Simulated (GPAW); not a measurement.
## N/Ta(100): dipole along the normal against field, fitted and tested on a withheld row

System: N/Ta(100), 5 Ta and 1 N in the cell. Cell as run: a = 3.310, b = 3.310, c = 21.194 Å, angles 90.0, 90.0, 90.0°, 6 atoms. From the study “Screening of a field by N/Ta(100)”.

Method: GPAW, PAW setups; slab in vacuum, relaxation; induced dipole against applied field (GPAW 26.7.0). Settings shared by all rows: cutoff 500 eV. The in-plane lattice was kept as typed, which isn't the functional's own and leaves some strain; spin-orbit coupling and temperature are left out.

Computed values, one withheld:

| field (V/Å) | dipole along the normal (e·Å) |
| --- | --- |
| -0.2 | -0.1005 |
| -0.1 | -0.0374 |
| -0.05 | -0.0058 |
| 0 | 0.0252 |
| 0.05 | 0.0574 |
| 0.1 | 0.0890 |
| 0.2 | ? |
| 0.3 | 0.2160 |

What dipole along the normal should the row at field = 0.2 V/Å hold? Fit a suitable law to the other rows.

**Law.** In a weak field the induced dipole is proportional to the field, so the points should lie on a straight line whose intercept is the permanent dipole. In symbols, p = c0 + c1 F, with dipole along the normal in e·Å.

**Fit.** Least squares on 7 rows: the means are 0.0142857 for F and 0.0348429 for the value; the sums about the means are Sxx = 0.153571 and Sxy = 0.0972157. So c1 = Sxy/Sxx = 0.633033 and c0 = 0.0348429 − c1 × 0.0142857 = 0.0258.

| field (V/Å) | computed | fit | computed − fit |
| --- | --- | --- | --- |
| -0.2 | -0.1005 | -0.10081 | 0.00031 |
| -0.1 | -0.0374 | -0.03750 | 0.00010 |
| -0.05 | -0.0058 | -0.00585 | 0.00005 |
| 0 | 0.0252 | 0.02580 | -0.00060 |
| 0.05 | 0.0574 | 0.05745 | -0.00005 |
| 0.1 | 0.0890 | 0.08910 | -0.00010 |
| 0.3 | 0.2160 | 0.21571 | 0.00029 |

The slope, 0.633 e Å²/V, is the response of the cell; times 14.40 eV Å it is a polarisability volume α of 9.12 Å³. Over the cell's area of 10.96 Å², 4πα/A = 10.5 Å, which in a slab model is d (1 − 1/ε).

**Prediction.** At field = 0.2 V/Å the law predicts 0.15241 e·Å. The computed value is 0.1524 e·Å, within one unit of its last digit of the prediction. The row lies between fitted rows, so this is an interpolation. The miss is of the size of the rounding of the printed values.

Wall times in the study that this comes from, which may hold more runs than are used here (GPAW, whole script, PBE, Ta5N, 6 atoms, k-mesh 10×10, cutoff 500 eV): 8 runs, 4.7 to 11 min each, on 1 thread of Arm Neoverse V1, shared host.

[Hosts, paths, dates, database ids (printed as entryN), source tags and the programs' standing remarks are cut or masked in the printed files.]
